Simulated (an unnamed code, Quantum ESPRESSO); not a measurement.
**CsCuCl2 (invented, started as alpha-NaFeO2): band edges in two programs**

How far can the band-edge numbers of CsCuCl2 (invented, started as alpha-NaFeO2) be trusted? Compute them twice, with different programs.

Program: Quantum ESPRESSO 7.5 and the unnamed code. Level of theory: DFT PBE, scalar-relativistic, plane waves, GBRV ultrasoft pseudopotentials, in the first sound run; inputs show where later runs differ. Results are calculated unless marked as measured.

## (1) The starting structure

Symmetry: R-3m, No. 166, trigonal system. The conventional cell has a = 4.129 Å, b = 4.129 Å, c = 21.705 Å, α = 90.00°, β = 90.00°, γ = 120.00°. Nearest to Cs lie 6 Cl at 3.37 Å. Nearest to Cu lie 6 Cl at 2.69 Å. Nearest to Cl lie 3 Cu at 2.69 Å and 3 Cs at 3.37 Å. Farther neighbours and most contacts between anions are not listed.

## (2) Ground state, Quantum ESPRESSO

The self-consistent density of the unstrained cell, on which its band runs build.

The input, scf.in:

```
 &control
    calculation='scf',
    prefix='x',
    outdir='./tmp',
    pseudo_dir='./pseudo',
    tprnfor=.true.,
    tstress=.true.,
 /
 &system
    ibrav=0,
    nat=4,
    ntyp=3,
    ecutwfc=45.0,
    ecutrho=270.0,
    occupations='fixed',
    nbnd=23,
 /
 &electrons
    conv_thr=1.0d-12,
    mixing_beta=0.7,
    electron_maxstep=100,
 /
ATOMIC_SPECIES
 Cs    132.9055  Cs.upf
 Cu     63.5460  Cu.upf
 Cl     35.4500  Cl.upf
CELL_PARAMETERS angstrom
     2.064596503    1.191995347    7.234960367
    -2.064596503    1.191995347    7.234960367
     0.000000000   -2.383990694    7.234960367
ATOMIC_POSITIONS crystal
 Cs     0.000000000   0.000000000   0.000000000
 Cu     0.500000000   0.500000000   0.500000000
 Cl     0.223806600   0.223806600   0.223806600
 Cl     0.776193400   0.776193400   0.776193400
K_POINTS automatic
 6 6 6 0 0 0
```

The run is started by

```
$ OMP_NUM_THREADS=1 mpirun -n 4 pw.x -nk 4 -in scf.in > scf.out
```

What it wrote:

```text
Program PWSCF v.7.5

     This program is part of the open-source Quantum ESPRESSO suite
     for quantum simulation of materials; please cite
         "P. Giannozzi et al., J. Phys.:Condens. Matter 21 395502 (2009);
         "P. Giannozzi et al., J. Phys.:Condens. Matter 29 465901 (2017);
         "P. Giannozzi et al., J. Chem. Phys. 152 154105 (2020);
     in publications or presentations arising from this work. More details at

     Message from routine setup:
     using ibrav=0 with symmetry is DISCOURAGED, use correct ibrav instead

     G-vector sticks info
     --------------------
     sticks:   dense  smooth     PW     G-vecs:    dense   smooth      PW
     Sum        2337    1551    485                54101    29387    5133

     Using Slab Decomposition

     bravais-lattice index     =            0
     lattice parameter (alat)  =      14.3952  a.u.
     unit-cell volume          =     720.9311 (a.u.)^3
     number of atoms/cell      =            4
     number of atomic types    =            3
     number of electrons       =        42.00
     number of Kohn-Sham states=           23
     kinetic-energy cutoff     =      45.0000  Ry
     charge density cutoff     =     270.0000  Ry
     scf convergence threshold =      1.0E-12
     mixing beta               =       0.7000
     number of iterations used =            8  plain     mixing
     Exchange-correlation=  SLA  PW   PBX  PBC
                           (   1   4   3   4   0   0   0)

     celldm(1)=  14.395207  celldm(2)=   0.000000  celldm(3)=   0.000000
     celldm(4)=   0.000000  celldm(5)=   0.000000  celldm(6)=   0.000000

     crystal axes: (cart. coord. in units of alat)
               a(1) = (   0.271029   0.156479   0.949767 )
               a(2) = (  -0.271029   0.156479   0.949767 )
               a(3) = (   0.000000  -0.312958   0.949767 )

     reciprocal axes: (cart. coord. in units 2 pi/alat)
               b(1) = (  1.844819  1.065107  0.350963 )
               b(2) = ( -1.844819  1.065107  0.350963 )
               b(3) = (  0.000000 -2.130214  0.350963 )

     PseudoPot. # 1 for Cs read from file:
     ./pseudo/Cs.upf
     Pseudo is Ultrasoft + core correction, Zval =  9.0
     Using radial grid of  905 points,  6 beta functions with:
                l(1) =   0
                l(2) =   0
                l(3) =   1
                l(4) =   1
                l(5) =   2
                l(6) =   2
     Q(r) pseudized with  6 coefficients,  rinner =    1.500   1.500   1.500
                                                       1.500   1.500

     PseudoPot. # 2 for Cu read from file:
     ./pseudo/Cu.upf
     Pseudo is Ultrasoft + core correction, Zval = 19.0
     Using radial grid of  867 points,  6 beta functions with:
                l(1) =   0
                l(2) =   0
                l(3) =   1
                l(4) =   1
                l(5) =   2
                l(6) =   2
     Q(r) pseudized with  8 coefficients,  rinner =    1.150   1.150   1.150
                                                       1.150   1.150

     PseudoPot. # 3 for Cl read from file:
     ./pseudo/Cl.upf
     Pseudo is Ultrasoft + core correction, Zval =  7.0
     Using radial grid of  909 points,  6 beta functions with:
                l(1) =   0
                l(2) =   0
                l(3) =   1
                l(4) =   1
                l(5) =   2
                l(6) =   2
     Q(r) pseudized with  8 coefficients,  rinner =    1.300   1.300   1.300
                                                       1.300   1.300

     atomic species   valence    mass     pseudopotential
     Cs                9.00   132.90550     Cs( 1.00)
     Cu               19.00    63.54600     Cu( 1.00)
     Cl                7.00    35.45000     Cl( 1.00)

     12 Sym. Ops., with inversion, found

   Cartesian axes

     site n.     atom                  positions (alat units)
         1        Cs     tau(   1) = (   0.0000000   0.0000000   0.0000000  )
         2        Cu     tau(   2) = (   0.0000000   0.0000000   1.4246506  )
         3        Cl     tau(   3) = (   0.0000000   0.0000000   0.6376924  )
         4        Cl     tau(   4) = (   0.0000000  -0.0000000   2.2116089  )

     number of k points=    32
                       cart. coord. in units 2pi/alat
        k(    1) = (   0.0000000   0.0000000   0.0000000), wk =   0.0092593
        k(    2) = (   0.0000000  -0.3550357   0.0584939), wk =   0.0555556
        k(    3) = (   0.0000000  -0.7100713   0.1169877), wk =   0.0555556
        k(    4) = (   0.0000000   1.0651070  -0.1754816), wk =   0.0277778
        k(    5) = (  -0.3074699  -0.1775178   0.1169877), wk =   0.0555556
        k(    6) = (  -0.3074699  -0.5325535   0.1754816), wk =   0.1111111
        k(    7) = (  -0.3074699   1.2426248  -0.1169877), wk =   0.1111111
        k(    8) = (  -0.3074699   0.8875891  -0.0584939), wk =   0.1111111
        k(    9) = (  -0.3074699   0.5325535   0.0000000), wk =   0.0555556
        k(   10) = (  -0.6149398  -0.3550357   0.2339755), wk =   0.0555556
        k(   11) = (  -0.6149398   1.4201426  -0.0584939), wk =   0.1111111
        k(   12) = (  -0.6149398   1.0651070  -0.0000000), wk =   0.0555556
        k(   13) = (   0.9224097   0.5325535  -0.3509632), wk =   0.0277778
        k(   14) = (  -0.0000000   0.0000000   0.1754816), wk =   0.0185185
        k(   15) = (  -0.0000000  -0.3550357   0.2339755), wk =   0.0555556
        k(   16) = (  -0.0000000   1.4201426  -0.0584939), wk =   0.0555556
[...]
k(   25) = (   1.2298796  -0.0000000  -0.1754816), wk =   0.0555556
        k(   26) = (   0.9224097   0.5325535  -0.1754816), wk =   0.0555556
        k(   27) = (  -0.0000000   0.0000000   0.3509632), wk =   0.0185185
        k(   28) = (  -0.0000000   1.7751783   0.0584939), wk =   0.0555556
        k(   29) = (  -0.0000000   1.4201426   0.1169877), wk =   0.0555556
        k(   30) = (   1.5373495   0.8875891  -0.2339755), wk =   0.0555556
        k(   31) = (   1.5373495   0.5325535  -0.1754816), wk =   0.0555556
        k(   32) = (   0.0000000   0.0000000  -0.5264449), wk =   0.0092593

     Dense  grid:    54101 G-vectors     FFT dimensions: (  75,  75,  75)

     Smooth grid:    29387 G-vectors     FFT dimensions: (  64,  64,  64)

     Initial potential from superposition of free atoms

     starting charge      40.9606, renormalised to      42.0000

     negative rho (up, down):  3.109E-02 0.000E+00
     Starting wfcs are   34 randomized atomic wfcs

     per-process dynamical memory:    74.1 Mb

     Self-consistent Calculation

     iteration #  1     ecut=    45.00 Ry     beta= 0.70
[...]
estimated scf accuracy    <          1.9E-11 Ry

     iteration # 28     ecut=    45.00 Ry     beta= 0.70
     Davidson diagonalization with overlap
     ethr =  1.00E-13,  avg # of iterations =  1.0

     negative rho (up, down):  2.932E-02 0.000E+00

     total energy              =    -533.71043279 Ry
     estimated scf accuracy    <          5.4E-12 Ry

     iteration # 29     ecut=    45.00 Ry     beta= 0.70
     Davidson diagonalization with overlap
     ethr =  1.00E-13,  avg # of iterations =  1.2

     negative rho (up, down):  2.932E-02 0.000E+00

     End of self-consistent calculation

          k = 0.0000 0.0000 0.0000 (  3695 PWs)   bands (ev):

  -103.8108 -61.3170 -61.2418 -61.2418 -15.7272  -9.0845  -8.6535  -2.3649
    -2.0580  -2.0580   1.7671   2.7204   2.7204   3.5475   3.5475   3.9178
     5.7303   5.7303   5.8101   6.4139   6.4139   7.7192   9.3819

          k = 0.0000-0.3550 0.0585 (  3699 PWs)   bands (ev):

  -103.8108 -61.3170 -61.2418 -61.2418 -15.6898  -9.0291  -8.6349  -2.4057
    -2.3650  -2.1351   1.8650   2.6315   2.7043   3.0765   3.4342   3.7662
     5.7424   5.7995   5.8611   6.3205   6.3833   8.5033   9.7071

          k = 0.0000-0.7101 0.1170 (  3663 PWs)   bands (ev):

  -103.8108 -61.3170 -61.2418 -61.2418 -15.6134  -8.8891  -8.6285  -2.9516
    -2.3950  -2.2820   1.6345   2.2385   2.6555   2.9531   3.2518   3.5753
     5.7266   5.8474   5.8636   6.2131   6.3758   9.1457   9.4031

          k = 0.0000 1.0651-0.1755 (  3662 PWs)   bands (ev):

  -103.8108 -61.3170 -61.2418 -61.2418 -15.5742  -8.7732  -8.6721  -3.1919
    -2.4057  -2.3522   1.5998   1.8298   2.6228   3.0454   3.1785   3.4640
     5.7112   5.8193   5.8649   6.2677   6.3974   8.8857   9.7522

          k =-0.3075-0.1775 0.1170 (  3694 PWs)   bands (ev):

  -103.8108 -61.3170 -61.2418 -61.2418 -15.6898  -9.0372  -8.6258  -2.3979
    -2.3769  -2.1356   1.9191   2.5676   2.7351   3.1228   3.3944   3.7005
     5.7441   5.7985   5.8598   6.3397   6.4041   8.5863   9.7254

          k =-0.3075-0.5326 0.1755 (  3667 PWs)   bands (ev):

  -103.8108 -61.3170 -61.2418 -61.2418 -15.6327  -8.9396  -8.6136  -2.7693
    -2.3963  -2.3045   1.7376   2.3791   2.5715   3.0574   3.2279   3.5912
     5.7751   5.8442   5.8600   6.2368   6.3184   9.3221   9.8907

          k =-0.3075 1.2426-0.1170 (  3670 PWs)   bands (ev):

  -103.8108 -61.3170 -61.2418 -61.2418 -15.5743  -8.7911  -8.6529  -3.0686
    -2.5295  -2.3839   1.5611   1.9690   2.4680   3.0537   3.1753   3.4937
     5.7388   5.8522   5.8815   6.2386   6.2924   9.5296   9.7609

          k =-0.3075 0.8876-0.0585 (  3662 PWs)   bands (ev):

  -103.8108 -61.3170 -61.2418 -61.2418 -15.5743  -8.7972  -8.6454  -3.0765
    -2.5244  -2.3923   1.4865   2.1245   2.5178   3.0491   3.1216   3.4355
     5.7399   5.8522   5.8799   6.2163   6.2856   9.5356   9.7217

          k =-0.3075 0.5326 0.0000 (  3678 PWs)   bands (ev):

[...]
5.7781   5.8460   5.8608   6.2490   6.2970   9.3314   9.8654

          k =-0.6149-0.3550 0.2340 (  3669 PWs)   bands (ev):

[...]
5.7139   5.8522   5.8639   6.2451   6.3653   9.1191   9.6710

          k =-0.6149 1.4201-0.0585 (  3675 PWs)   bands (ev):

[...]
5.7284   5.8502   5.8801   6.2155   6.3289   9.4836   9.8516

          k =-0.6149 1.0651-0.0000 (  3670 PWs)   bands (ev):

[...]
5.7193   5.8968   5.8971   6.2299   6.2678   9.9725  10.6762

          k = 0.9224 0.5326-0.3510 (  3682 PWs)   bands (ev):

[...]
5.6774   5.8147   5.8630   6.2012   6.3492   8.8700   9.4462

          k =-0.0000 0.0000 0.1755 (  3704 PWs)   bands (ev):

[...]
5.7314   5.7314   5.8106   6.4249   6.4249   7.9027   9.2978

          k =-0.0000-0.3550 0.2340 (  3692 PWs)   bands (ev):

[...]
5.7399   5.8000   5.8609   6.2880   6.3694   8.5706   9.5599

          k =-0.0000 1.4201-0.0585 (  3661 PWs)   bands (ev):

[...]
5.7181   5.8469   5.8631   6.2079   6.3535   9.1407   9.2624

          k =-0.0000 1.0651-0.0000 (  3680 PWs)   bands (ev):

[...]
k =-0.0000 0.7101 0.0585 (  3675 PWs)   bands (ev):

[...]
k =-0.3075-0.1775 0.2925 (  3686 PWs)   bands (ev):

[...]
k =-0.3075 1.5977 0.0000 (  3675 PWs)   bands (ev):

[...]
k =-0.3075 1.2426 0.0585 (  3670 PWs)   bands (ev):

[...]
k =-0.3075 0.8876 0.1170 (  3676 PWs)   bands (ev):

[...]
k = 1.2299 0.7101-0.2925 (  3673 PWs)   bands (ev):

[...]
k = 1.2299 0.3550-0.2340 (  3670 PWs)   bands (ev):

[...]
k = 1.2299-0.0000-0.1755 (  3670 PWs)   bands (ev):

[...]
5.7193   5.8969   5.8971   6.2304   6.2672   9.9727  10.6760

          k = 0.9224 0.5326-0.1755 (  3669 PWs)   bands (ev):

[...]
5.6862   5.8159   5.8636   6.2168   6.3610   8.8776   9.5224

          k =-0.0000 0.0000 0.3510 (  3653 PWs)   bands (ev):

[...]
5.7336   5.7336   5.8114   6.4468   6.4468   8.3434   9.1091

          k =-0.0000 1.7752 0.0585 (  3685 PWs)   bands (ev):

[...]
5.7387   5.7996   5.8595   6.2765   6.3763   8.7669   9.3789

          k =-0.0000 1.4201 0.1170 (  3663 PWs)   bands (ev):

  -103.8108 -61.3170 -61.2418 -61.2418 -15.6132  -8.9088  -8.6109  -2.9427
    -2.3628  -2.2833   1.5475   2.0113   2.7019   3.1643   3.2123   3.6870
     5.7070   5.8492   5.8630   6.2193   6.3373   9.1262   9.2978

          k = 1.5373 0.8876-0.2340 (  3677 PWs)   bands (ev):

  -103.8108 -61.3170 -61.2418 -61.2417 -15.6894  -9.0907  -8.5666  -2.3925
    -2.3771  -2.1365   1.9154   2.4049   2.7701   3.3392   3.3579   3.6347
     5.7403   5.7987   5.8581   6.2918   6.3970   8.9111   9.3497

          k = 1.5373 0.5326-0.1755 (  3674 PWs)   bands (ev):

  -103.8108 -61.3170 -61.2418 -61.2418 -15.6325  -8.9621  -8.5922  -2.7506
    -2.3780  -2.3093   1.7233   2.1473   2.5110   3.1876   3.2764   3.7106
     5.7660   5.8389   5.8576   6.2236   6.3582   9.3030   9.9974

          k = 0.0000 0.0000-0.5264 (  3660 PWs)   bands (ev):

  -103.8108 -61.3170 -61.2417 -61.2417 -15.7266  -9.1703  -8.5531  -2.4158
    -2.0592  -2.0592   2.1153   2.7837   2.7837   3.3608   3.4607   3.4607
     5.7347   5.7347   5.8115   6.4578   6.4578   8.7598   8.8633

     highest occupied, lowest unoccupied level (ev):     6.4578    7.7192

!    total energy              =    -533.71043279 Ry
     estimated scf accuracy    <          7.7E-14 Ry

     The total energy is the sum of the following terms:
     one-electron contribution =    -479.13158495 Ry
     hartree contribution      =     256.70599327 Ry
     xc contribution           =     -88.12991425 Ry
     ewald contribution        =    -223.15492686 Ry

     convergence has been achieved in  29 iterations

     negative rho (up, down):  2.932E-02 0.000E+00

     Forces acting on atoms (cartesian axes, Ry/au):

     atom    1 type  1   force =     0.00000000    0.00000000    0.00000000
     atom    2 type  2   force =     0.00000000    0.00000000    0.00000000
     atom    3 type  3   force =     0.00000000    0.00000000   -0.00001004
     atom    4 type  3   force =     0.00000000    0.00000000    0.00001004

     Total force =     0.000014     Total SCF correction =     0.000000

     Computing stress (Cartesian axis) and pressure

     negative rho (up, down):  2.932E-02 0.000E+00
          total   stress  (Ry/bohr**3)                   (kbar)     P=        0.16
   0.00000223   0.00000000   0.00000000            0.33        0.00        0.00
   0.00000000   0.00000223  -0.00000000            0.00        0.33       -0.00
   0.00000000  -0.00000000  -0.00000120            0.00       -0.00       -0.18

     Writing all to output data dir ./tmp/x.save/ :
     XML data file, charge density, pseudopotentials, collected wavefunctions

   JOB DONE.
```

Wall time 98 s (4 MPI ranks of Arm Neoverse V1, shared host); peak memory 0.16 GiB.

This step gave:

* free energy: -7261.5004 eV
* energy per atom: -1815.3751 eV
* volume per atom: 26.71 Å³
* pressure: 0.016 GPa
* gap on the ground-state mesh: 1.261 eV

At this level the gap is 1.26 eV on the k-mesh of the self-consistent run, which can miss the band edges.

(Continued in part 2 of 4.)

[Launcher and loader lines and one remark on files are left out of these logs.]

[Logs are printed without paths, hosts, clocks, repeated set-up lines and the standing remarks that a program may print on its own settings, such as how far it seeks lower states.]

[Hosts, paths, dates, database ids (printed as entryN), source tags and the programs' standing remarks are cut or masked in the printed files.]
